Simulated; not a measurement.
# Simulated STM of Ir(110)-(2x1)-Se, longbridge site, part 2 of 3

Wanted: filled- and empty-state images of Ir(110)-(2x1)-Se, longbridge site.

Plane-wave DFT, PBE, built-in PAW (the session's first sound run).

So far, work function, upper face (eV): step 2 (relaxation) 4.94.

**3. Band densities for the images**

This step: plane-wave DFT, PBE, built-in PAW; Tersoff-Hamann images.

In the Tersoff-Hamann model the current follows the density of the states between the Fermi level and the bias, at the tip's place. That density is a faint tail, so the mesh is dense, empty bands are added and converged tightly, and narrow windows give the spectrum.

Input file input.yaml:

```yaml
crystal:
  lattice:
    - [3.84, 0.0, 0.0]
    - [0.0, 5.4305800795, 0.0]
    - [0.0, 0.0, 24.2739964731]
  atoms:
    - { symbol: Ir, position: [0.0, 0.0, 0.3501689559] }
    - { symbol: Ir, position: [0.0, 0.5, 0.3501689559] }
    - { symbol: Ir, position: [0.5, 0.25, 0.4060989722] }
    - { symbol: Ir, position: [0.5, 0.75, 0.4060989722] }
    - { symbol: Ir, position: [0.0, 0.0, 0.4613690514] }
    - { symbol: Ir, position: [0.0, 0.5, 0.4605243604] }
    - { symbol: Ir, position: [0.5, 0.2504596088, 0.5195908585] }
    - { symbol: Ir, position: [0.5, 0.7495403912, 0.5195908585] }
    - { symbol: Ir, position: [0.0, 0.0, 0.5758679001] }
    - { symbol: Ir, position: [0.0, 0.5, 0.5691236841] }
    - { symbol: Se, position: [0.5, 0.0, 0.639652822] }
kpoints:
  mp_grid: { grid: [16, 12, 1] }
hamiltonian:
  xc: pbe
scf:
  occupations: { method: fermi_dirac, width: 0.05 }
  convergence: { dr2_threshold: 1.0e-09 }
  n_extra_bands: 23
efield:
  axis: 3
  dipole_correction: true
  ramp_position: 0.97
  ramp_width: 0.06
output:
  band_densities:
    - { e_range: [-0.1, 0] }
    - { e_range: [-0.5, 0] }
    - { e_range: [-1.0, 0] }
    - { e_range: [0, 0.1] }
    - { e_range: [0, 0.5] }
    - { e_range: [0, 1.0] }
    - { e_range: [-2.0, -1.8] }
    - { e_range: [-1.8, -1.6] }
    - { e_range: [-1.6, -1.4] }
    - { e_range: [-1.4, -1.2] }
    - { e_range: [-1.2, -1.0] }
    - { e_range: [-1.0, -0.8] }
    - { e_range: [-0.8, -0.6] }
    - { e_range: [-0.6, -0.4] }
    - { e_range: [-0.4, -0.2] }
    - { e_range: [-0.2, 0.0] }
    - { e_range: [0.0, 0.2] }
    - { e_range: [0.2, 0.4] }
    - { e_range: [0.4, 0.6] }
    - { e_range: [0.6, 0.8] }
    - { e_range: [0.8, 1.0] }
    - { e_range: [1.0, 1.2] }
    - { e_range: [1.2, 1.4] }
    - { e_range: [1.4, 1.6] }
    - { e_range: [1.6, 1.8] }
    - { e_range: [1.8, 2.0] }
  band_residual_tolerance: 0.0001
  dos: { projected: true, e_range: [-5, 4] }
  write_potential: true
  write_density: true
  volumetric_format: npy
```

The run is started by

```sh
> dft run input.yaml --threads 4 --pin off --max-ram 6144MiB --backend cpu --events-out ev --progress --plain --runs-dir out
```

Numbers of over 12 decimals in the logs are rounded to 6 here.

What it wrote:

```text
[...]
Crystal: 11 atoms, lattice volume = 506.196 Å³
Basis set: ecut = 420 eV, 9923 PW (Γ)
Bands: 116, of which v1, the nominal top of the filled ones, is band 93 counted from 1 (92 counted from 0)
Symmetry: 4 space group operations
[...]
k-points: 63 of 192
[...]
SCF iter   1: F=—  HF=-124816.149037 eV  |F-HF|=—  |Δ(HF+E_count)|=         —  Δρ=6.98e-3  dr2=1.08e0  ethr=1.77e-3  p=0.021 e·Å  D=7.36e-3 V/Å  ΔV_dip=-0.18 eV  dr2_dipole=2.84e-1  V_vac-E_F(+/−)=4.69/4.87 eV  ⟨swp⟩=7.9  Hψ=30945  notcnv=0  defer=252
[...]
SCF iter  12: F=-124816.117845 eV  HF=-124816.117845 eV  |F-HF|=2.91e-11  |Δ(HF+E_count)|=  9.02e-10  Δρ=9.23e-8  dr2=1.35e-10  ethr=1.00e-12  p=0.009 e·Å  D=3.33e-3 V/Å  ΔV_dip=-0.08 eV  dr2_dipole=3.33e-11  V_vac-E_F(+/−)=4.95/5.03 eV  ⟨swp⟩=19.2  Hψ=26835  notcnv=0
SCF 1 converged in 12 iterations: F = -124816.117845 eV  dr2 = 1.35e-10
[...]
NSCF: frozen V_eff on 4 k-points
efield: sawtooth ramp at fractional position 0.9700 (kept from the solve that this one continues, or follows in the run), width 0.0600; the density the first Hamiltonian is built on has a dipole p = 0.009 e·Å; the dipole correction subtracts the counter field D = 3.33e-3 V/Å, which shifts the + side's vacuum level by -0.08 eV against the − side's; the planar-averaged density in the ramp window peaks in size at 3.9e-6 e/Å³
[...]
SCF converged after 12 iterations
Free energy (F): -124816.117845 eV
[...]
Internal energy: -124815.983708 eV  (E = F + TS)
E sigma→0 (E₀):  -124816.050776 eV
Entropy (-TS):   -0.134137 eV (-12.194 meV/atom)
Fermi energy:    4.227250 eV
Dipole field:    D = 0.003327 V/Å  (p = 0.009306 e·Å, saw-weighted, corrected)
Work function:   Φ+ = 4.9502 eV   Φ− = 5.0310 eV
[...]
--- Band table (eV; the first three rows and the last of 63) ---
  k-point 0: bands = [... 89 lower, 4.1233, 4.2087, 4.2462, 4.6251, 4.7666, 4.8281, 4.8543, 4.8745, ... 19 higher]
  k-point 1: bands = [... 89 lower, 4.1255, 4.1382, 4.2908, 4.5628, 4.7233, 4.7766, 4.8476, 4.8559, ... 19 higher]
  k-point 2: bands = [... 89 lower, 4.0036, 4.1216, 4.3260, 4.4118, 4.5373, 4.6439, 4.7647, 4.8188, ... 19 higher]
  k-point 62: bands = [... 89 lower, 3.1717, 3.3605, 3.4925, 3.8974, 3.9225, 3.9975, 4.1390, 4.3050, ... 19 higher]
--- Band densities, each state counted as filled ---
  window                                       electrons  max residual (eV)  cut levels
  e_range: [-0.1, 0]                            1.812500             2.8e-6           0
  e_range: [-0.5, 0]                            7.145833             2.8e-6           0
  e_range: [-1, 0]                             13.125000             2.8e-6           0
  e_range: [0, 0.1]                             1.697917             1.3e-5           0
  e_range: [0, 0.5]                             7.489583             2.8e-5           0
  e_range: [0, 1]                              14.229167             3.5e-5           0
  e_range: [-2, -1.8]                           2.552083             2.4e-6           0
  e_range: [-1.8, -1.6]                         2.875000             2.7e-6           0
  e_range: [-1.6, -1.4]                         2.593750             2.5e-6           0
  e_range: [-1.4, -1.2]                         2.718750             2.6e-6           0
  e_range: [-1.2, -1]                           2.520833             2.5e-6           0
  e_range: [-1, -0.8]                           2.531250             2.7e-6           0
  e_range: [-0.8, -0.6]                         2.052083             2.6e-6           0
  e_range: [-0.6, -0.4]                         3.052083             2.5e-6           0
  e_range: [-0.4, -0.2]                         2.302083             2.5e-6           0
  e_range: [-0.2, 0]                            3.187500             2.8e-6           0
  e_range: [0, 0.2]                             2.843750             2.8e-5           0
  e_range: [0.2, 0.4]                           3.239583             2.3e-5           0
  e_range: [0.4, 0.6]                           2.833333             3.4e-5           0
  e_range: [0.6, 0.8]                           2.729167             2.7e-5           0
  e_range: [0.8, 1]                             2.583333             3.5e-5           0
  e_range: [1, 1.2]                             1.906250             2.6e-5           0
  e_range: [1.2, 1.4]                           1.437500             2.2e-5           0
  e_range: [1.4, 1.6]                           1.468750             2.2e-5           0
  e_range: [1.6, 1.8]                           0.708333             2.0e-5           0
  e_range: [1.8, 2]                             0.791667             2.7e-5           0
```

It took 1.9 min on 4 threads of Intel Xeon Platinum 8488C (Sapphire Rapids), shared host; peak memory 4 GiB.

Numbers from this step:

| Item | Value |
| --- | --- |
| energy at zero smearing | -124816.0508 eV |
| work function, upper face | 4.950 eV |
| work function, lower face | 5.031 eV |
| dipole along the normal | 0.009306 e·Å |
| decay constant at -0.1 V | 1.205 Å⁻¹ |
| decay constant at -0.5 V | 1.236 Å⁻¹ |
| decay constant at -1 V | 1.253 Å⁻¹ |
| decay constant at +0.1 V | 1.231 Å⁻¹ |
| decay constant at +0.5 V | 1.215 Å⁻¹ |
| decay constant at +1 V | 1.154 Å⁻¹ |
| step between the vacuum levels | -0.08075 eV |

Tip height over the top atom over a1 and a2. Constant current at the density 6.998e-08 e/Å^3, sample bias +0.1 V.

Ten even steps from '0' (4.83 Å) to '9' (5.13 Å):
```
667777888999999999988877776
666677788899999999888777666
666667778888888888887776666
555556667777888877776665555
444445556666777766665554444
333334445555566555554443333
122222333444444444433322222
011111222333333333322211111
000001112222333322221110000
000000111222222222211100000
000001112222333322221110000
011111222333333333322211111
122222333444444444433322222
333334445555566555554443333
444445556666777766665554444
555556667777888877776665555
666667778888888888887776666
666677788899999999888777666
667777888999999999988877776
777778889999999999998887777
```
Columns: a1 from 0 to 0.963; rows upwards: a2 from 0 to 0.95.

Tip height over the top atom over a1 and a2. Constant current at the density 3.758e-05 e/Å^3, sample bias +0.5 V.

Ten even steps from '0' (2.52 Å) to '9' (3.29 Å):
```
555667788999999999988776655
455566788899999999888766555
444566778889999998887766544
344456677888888888877665444
333445566777788777766554433
222334455666666666655443322
111223344455555555444332211
000112223334444443332221100
000001112223333332221110000
000000111222222222211100000
000001112223333332221110000
000112223334444443332221100
111223344455555555444332211
222334455666666666655443322
333445566777788777766554433
344456677888888888877665444
444566778889999998887766544
455566788899999999888766555
555667788999999999988776655
555667788999999999988776655
```
Columns: a1 from 0 to 0.963; rows upwards: a2 from 0 to 0.95.

Tip height over the top atom over a1 and a2. Constant current at the density 7.389e-07 e/Å^3, sample bias +1 V.

Ten even steps from '0' (4.80 Å) to '9' (5.15 Å):
```
778888899999999999999888887
777778888999999999988887777
666777778888888888887777766
556666667777777777776666665
444555556666666666665555544
333334444455555555444443333
222222233333333333333222222
111111112222222222221111111
000000011111111111111000000
000000000111111111100000000
000000011111111111111000000
111111112222222222221111111
222222233333333333333222222
333334444455555555444443333
444555556666666666665555544
556666667777777777776666665
666777778888888888887777766
777778888999999999988887777
778888899999999999999888887
888888899999999999999888888
```
Columns: a1 from 0 to 0.963; rows upwards: a2 from 0 to 0.95.

Tip height over the top atom over a1 and a2. Constant current at the density 3.684e-05 e/Å^3, sample bias -0.5 V.

Values in Å, 12 rows by 16 columns, each cell a mean:
```
2.87 2.92 2.99 3.08 3.16 3.22 3.26 3.29 3.29 3.28 3.25 3.20 3.13 3.04 2.96 2.89
2.82 2.86 2.94 3.04 3.12 3.18 3.23 3.25 3.26 3.24 3.21 3.16 3.09 3.00 2.91 2.84
2.71 2.77 2.85 2.96 3.04 3.10 3.15 3.18 3.18 3.17 3.13 3.08 3.01 2.91 2.82 2.74
2.54 2.60 2.69 2.81 2.89 2.96 3.01 3.04 3.05 3.03 3.00 2.94 2.86 2.76 2.65 2.57
2.36 2.42 2.52 2.64 2.73 2.80 2.86 2.89 2.89 2.88 2.84 2.78 2.70 2.59 2.48 2.39
2.25 2.31 2.40 2.52 2.61 2.69 2.74 2.77 2.78 2.76 2.72 2.66 2.58 2.47 2.36 2.28
2.31 2.36 2.46 2.58 2.67 2.75 2.80 2.83 2.84 2.82 2.78 2.72 2.64 2.53 2.42 2.33
2.47 2.53 2.63 2.74 2.83 2.90 2.96 2.98 2.99 2.98 2.94 2.88 2.80 2.69 2.59 2.50
2.64 2.70 2.79 2.90 2.98 3.05 3.10 3.12 3.13 3.12 3.08 3.03 2.95 2.85 2.75 2.67
2.78 2.83 2.92 3.01 3.10 3.16 3.20 3.23 3.24 3.22 3.19 3.14 3.07 2.97 2.88 2.81
2.86 2.90 2.98 3.07 3.15 3.21 3.25 3.28 3.28 3.27 3.24 3.19 3.12 3.03 2.95 2.88
2.89 2.93 3.00 3.09 3.17 3.23 3.27 3.30 3.30 3.29 3.26 3.21 3.14 3.05 2.97 2.91
```
Columns: a1 from 0 to 0.963; rows upwards: a2 from 0 to 0.95.

Density over a1 and a2. Constant height 5 Å over the top atom, sample bias -0.1 V.

Ten even steps from '0' (0.53 × 1e-7 e/Å³) to '9' (1.05 × 1e-7 e/Å³):
```
555666778899999999887766655
555566677888999988877666555
444555667778888887776655544
333444556667777776665544433
223333444555666655544433332
122222333444444444433322222
111111222333333333322211111
000011112222222222221111000
000000111112222221111100000
000000011111222211111000000
000000111112222221111100000
000011112222222222221111000
111111222333333333322211111
122222333444444444433322222
223333444555666655544433332
333444556667777776665544433
444555667778888887776655544
555566677888999988877666555
555666778899999999887766655
556667778899999999887776665
```
Columns: a1 from 0 to 0.963; rows upwards: a2 from 0 to 0.95.

Local density of states 4 A over the top atom against energy, zero at the Fermi level; values in e/(Å³ eV):

```tsv
energy (eV)	mean over the cell	over Se (atom 11)	over Ir (atom 9)
-1.90	1.1e-6	3.7e-6	9.4e-7
-1.70	2.3e-6	7.0e-6	2.2e-6
-1.50	4.0e-6	1.1e-5	5.1e-6
-1.30	3.3e-6	8.2e-6	3.6e-6
-1.10	2.8e-6	6.2e-6	3.1e-6
-0.90	4.8e-6	1.1e-5	6.1e-6
-0.70	3.1e-6	6.3e-6	3.6e-6
-0.50	4.4e-6	7.8e-6	4.4e-6
-0.30	3.5e-6	5.9e-6	3.2e-6
-0.10	9.7e-6	1.8e-5	1.1e-5
-0.05	8.5e-6	1.4e-5	8.8e-6
0.05	8.2e-6	1.4e-5	8.5e-6
0.10	6.5e-6	9.6e-6	6.0e-6
0.30	7.1e-6	1.4e-5	8.6e-6
0.50	7.9e-6	1.2e-5	8.4e-6
0.70	9.4e-6	1.5e-5	1.2e-5
0.90	6.2e-6	1.1e-5	9.1e-6
1.10	7.3e-6	1.4e-5	1.0e-5
1.30	2.3e-5	4.3e-5	3.5e-5
1.50	4.6e-5	8.4e-5	6.2e-5
1.70	2.4e-5	4.6e-5	3.9e-5
1.90	3.8e-5	7.1e-5	5.6e-5
```

States from -0.1 to 0 eV. Table of planar mean of the window's density by height over the top atom:

```tsv
height over the top atom (Å)	planar mean of the window's density (e/Å³)
1.50	3.7e-4
1.75	2.0e-4
2.00	1.1e-4
2.25	5.8e-5
2.50	3.2e-5
2.75	1.7e-5
3.00	9.5e-6
3.25	5.2e-6
3.50	2.8e-6
3.75	1.5e-6
4.00	8.5e-7
4.25	4.6e-7
4.50	2.5e-7
4.75	1.4e-7
5.00	7.6e-8
5.25	4.2e-8
5.50	2.3e-8
5.75	1.3e-8
6.00	6.9e-9
6.25	3.8e-9
6.50	2.1e-9
6.75	1.1e-9
7.00	5.9e-10
```

Projected DOS per atom over height of the atomic layer and energy from the Fermi level. Layers: Ir2 Ir2 Ir2 Ir2 Ir2 Se from below.

Ten even steps from '_' (0.07 states/eV) to '@' (2.02 states/eV), each cell a mean:
```
____________
________..__
__..____..__
____________
............
..........::
::::------::
++****++==..
%%**##**##::
@@**==****--
%%++--++++==
##======++::
##++++==**::
%%==++++**--
@@--==--**::
**==--==++--
##**==****::
@@##%%%%%%==
**********==
++**++++**==
++**==++**--
++##==++##==
```
Columns: height of the atomic layer (Å) from 8.5 to 15.5 (not evenly spaced); rows upwards: energy from the Fermi level (eV) from -4.97 to 3.92.

Band density in the cb plane at fractional x = 0.500, with atoms of Ir and Se within 0.2 Å of it.

Ten even steps from '0' (-1.59 × 1e-2 Å⁻³) to '9' (9.52 × 1e-2 Å⁻³), each cell a mean:
```
11111111221111112211111212221111111111111111
11111123333211235422112333221111111111111111
11111137657411465563211222211111111111111111
11111139769612596784211111111111111111111111
11111124445311345542111111111111111111111111
11111112222111123321111111111111111111111111
11111111111111111111111111111111111111111111
11111111221111112211111111111111111111111111
11111123333211234532111111111111111111111111
11111136657511475663111111111111111111111111
11111139769611596784211122111111111111111111
11111124445311345442111233211111111111111111
11111112222111123221112233221111111111111111
11111111111111111111111101211111111111111111
```
Columns run along c (16.0 Å, from fractional 0.28 to 0.94 of the cell), rows up along b (5.4 Å). Atoms in or near the plane, at fractional coordinates: Ir at (0.41, 0.25), Ir at (0.41, 0.75), Ir at (0.52, 0.25), Ir at (0.52, 0.75), Se at (0.64, 0.00).

Band density in the cb plane at fractional x = 0.500, with atoms of Ir and Se within 0.2 Å of it.

Ten even steps from '0' (-0.08 Å⁻³) to '9' (0.33 Å⁻³), each cell a mean:
```
22222222222222222222222323322222222222222222
22222223444222344332222455422222222222222222
22222236667522476674222344322222222222222222
22222248769522696784222222222222222222222222
22222235555322454653222222222222222222222222
22222222333222223322222222222222222222222222
22222222222222222222222222222222222222222222
22222222222222222222222222222222222222222222
22222223444322334532222222222222222222222222
22222236667522585664222222222222222222222222
22222248769522696794222233222222222222222222
22222235555322355453222354322222222222222222
22222222333222233322222444322222222222222222
22222222222222222222222201322222222222222222
```
Columns run along c (16.0 Å, from fractional 0.28 to 0.94 of the cell), rows up along b (5.4 Å). Atoms in or near the plane, at fractional coordinates: Ir at (0.41, 0.25), Ir at (0.41, 0.75), Ir at (0.52, 0.25), Ir at (0.52, 0.75), Se at (0.64, 0.00).

Band density in the cb plane at fractional x = 0.500, with atoms of Ir and Se within 0.2 Å of it.

Ten even steps from '0' (-0.12 Å⁻³) to '9' (0.52 Å⁻³), each cell a mean:
```
11222222222222222222122312322111111111111111
11222223554322345432222344322111111111111111
11122236667422576674222233222111111111111111
11122247768522697784222222221111111111111111
11122235666322455653222222211111111111111111
11122222333222223332222111111111111111111111
11222222222211222222222111111111111111111111
11222222222211222222222111111111111111111111
11122223454322334542222222111111111111111111
11122236667422586774222222221111111111111111
11122247768522697794222222222111111111111111
11122235655322366553222344322111111111111111
11222222333222233322222334322111111111111111
11222222222211222221122201322211111111111111
```
Columns run along c (16.0 Å, from fractional 0.28 to 0.94 of the cell), rows up along b (5.4 Å). Atoms in or near the plane, at fractional coordinates: Ir at (0.41, 0.25), Ir at (0.41, 0.75), Ir at (0.52, 0.25), Ir at (0.52, 0.75), Se at (0.64, 0.00).

By hand: a state at energy E under a flat barrier decays with κ = 0.512 √(barrier in eV) Å⁻¹. For the window at +0.1 V the mean barrier is 4.95 − (+0.05) = 4.90 eV, so κ = 1.13 Å⁻¹ for states at the zone centre; the fit gives 1.23 Å⁻¹. It is larger, as for states with momentum along the surface, which decay faster.

Over the biases and setpoints the corrugation runs from 0.30 to 1.1 Å.

(Part 2 of 3 ends here.)

[Logs are printed without paths, hosts, clocks, repeated set-up lines and the standing remarks that a program may print on its own settings, such as how far it seeks lower states.]

[Hosts, paths, dates, database ids (printed as entryN), source tags and the programs' standing remarks are cut or masked in the printed files.]
